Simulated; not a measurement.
Entries from a set of simulations; values are calculated unless marked as measured.

## How settings change the result for twisted Ti3C2O2 MXene bilayer, 38.21° (98 atoms)

The cell holds 98 atoms: 42 Ti, 28 C and 28 O. Cell: a = 8.043 Å, b = 8.043 Å, c = 30.650 Å, α = 90.0°, β = 90.0°, γ = 120.0°. It derives from Ti3C2O2 (Ti3C2O2 MXene). Ti3C2O2 MXene (a = 3.04 A) under Ti3C2O2 MXene (a = 3.04 A), bilayer, commensurate cell of 7 unit cells a layer, twist 38.21 deg; facing atoms 2.85 A apart; 14 A of vacuum; flat layers, displaced by a Gaussian of 0.01 A. Regions: layer 1, 49 atoms (21 Ti, 14 C and 14 O); layer 2, 49 atoms (21 Ti, 14 C and 14 O). Vacuum lies along c.

```yaml
method: Kohn-Sham DFT, PBE+D3(BJ), PAW (set soft_2), plane waves
program: unnamed code
settings_of_one_run: cutoff 420 eV, 2×2×1 k-mesh, Fermi-Dirac occupations, smearing width 0.025 eV
cost: 4 runs, 9.6 min in all on 4 threads of Arm Neoverse V2, shared host (the runs of this entry)
notes: This run has no spin polarisation, although Ti can carry a moment. The program’s warnings: slots ram shed and xc potential rough in thin density. 7 levels are partly filled, by over 2 % (on the run’s k-points): no clear gap opens at this level. Levels of broken or missing bonds inside a gap of the host would look the same. The geometry was built by rule, was displaced at random and isn’t relaxed at this level: its force components are 0.25 eV/Å r.m.s. The main run has no spin polarisation, so moments on Ti can’t form in it, and no Hubbard term.
free_energy_per_atom: -1306.3953 eV/atom
r_m_s_force_component: 0.2493 eV/Å
potential_in_mid_vacuum_over_the_fermi_level: 5.98 eV
wall_time_of_the_4_dft_runs: 9.6 min
```

No finished run tests a higher cutoff or a denser k-mesh on its own, so convergence there is open, and in a cell without a clear gap sampling can be the largest error. Of the numerical variants, Γ point alone (91 %) and cutoff 250 eV (98 %) lie over 1 %. Accuracy low had no effect here: forces stay within 0.002 meV/Å and the energy within 0.002 meV/atom.

[Logs are printed without paths, hosts, clocks, repeated set-up lines and the standing remarks that a program may print on its own settings, such as how far it seeks lower states.]

[Hosts, paths, dates, database ids (printed as entryN), source tags and the programs' standing remarks are cut or masked in the printed files.]
